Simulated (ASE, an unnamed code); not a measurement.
# Settings and their price: Ta-W alloy (110) slab with an adatom island (54 atoms)

The cell holds 54 atoms: 25 W and 29 Ta. Its edges and angles: a = 11.442 Å, b = 11.442 Å, c = 21.007 Å, α = 90.0°, β = 90.0°, γ = 109.5°. It derives from Ta (bcc) and W. Bcc Ta (a = 3.303 Å), (110) slab of 4 repeat layers, 4 x 4 surface cells, 14 Å of vacuum; top layer kept within 3.75 Å of one point (an island); 25 atoms W at random; atoms within 2.8 Å of the bottom held; every coordinate displaced by a Gaussian of 0.02 Å. Vacuum lies along c.

Geometry: as built.

Reference run: Kohn-Sham DFT, PBE, PAW (set soft_2), plane waves (unnamed code), cutoff 420 eV, k-mesh 2×2×1, cold smearing of 0.15 eV.

```
r.m.s. force component                           : 0.88 eV/Å
spacing of highest filled and lowest empty level : 0.0128 eV
SCF cycles                                       : 11
time                                             : 5 min on 4 threads of Arm Neoverse V1, shared host
```

**Question.** The same geometry is run again with each of these changes. How far do the results move, and how long does each run take?
- functional r2SCAN (500 eV)
- k-mesh 3×3×1
- Γ point alone
- functional RPBE
- support functions low
- dispersion D4
- functional PBEsol
- support functions medium

Each row is set against the plane-wave reference (Kohn-Sham DFT, PBE, PAW (set soft_2), plane waves; r.m.s. force component 0.880 eV/Å). Energies are set beside the reference only for runs with its functional, potentials and electron count. Times are for 4 threads of Arm Neoverse V1, shared host. The reference's time includes the DOS and grids, which some other runs skip.

| run | Δ force, r.m.s. (meV/Å) | share of r.m.s. force (%) | Δ energy (meV/atom) | cycles | time | host memory (GiB) |
| --- | --- | --- | --- | --- | --- | --- |
| reference | - | - | - | 11 | 5 min | 11 |
| functional r2SCAN (500 eV) | 97.8 | 11.1 | - | 12 | 7.6 min | 12 |
| k-mesh 3×3×1 | 32.4 | 3.68 | -4.05 | 10 | 8.9 min | 11 |
| Γ point alone | 171 | 19.4 | 29.9 | 12 | 54 s | 3.3 |
| functional RPBE | 73.4 | 8.35 | - | 11 | 4.4 min | 11 |
| support functions low | 0.435 | 0.0494 | -0.576 | 17 | 3.9 min | 4.5 |
| dispersion D4 | 50.6 | 5.75 | - | 11 | 4.4 min | 11 |
| functional PBEsol | 154 | 17.5 | - | 11 | 4.3 min | 11 |
| support functions medium | 0.35 | 0.0398 | -0.576 | 18 | 4.1 min | 4.6 |

Among the changes of functional, dispersion, potentials or spin set against this reference, functional PBEsol moves the forces most, by 154 meV/Å r.m.s. (17 %). Among numerical settings the force difference runs from 0.35 meV/Å (support functions medium) to 171 meV/Å (Γ point alone). The tighter setting k-mesh 3×3×1 moves forces by 3.7 %, so the reference isn't converged in that respect. Differences between support functions and plane waves include what basis error the plane-wave run still has. The slab bears a dipole and has periodic images along its normal, so a spurious field crosses the vacuum. The electron count is odd and the run has no spin polarisation.

[Logs are printed without paths, hosts, clocks, repeated set-up lines and the standing remarks that a program may print on its own settings, such as how far it seeks lower states.]

[Hosts, paths, dates, database ids (printed as entryN), source tags and the programs' standing remarks are cut or masked in the printed files.]
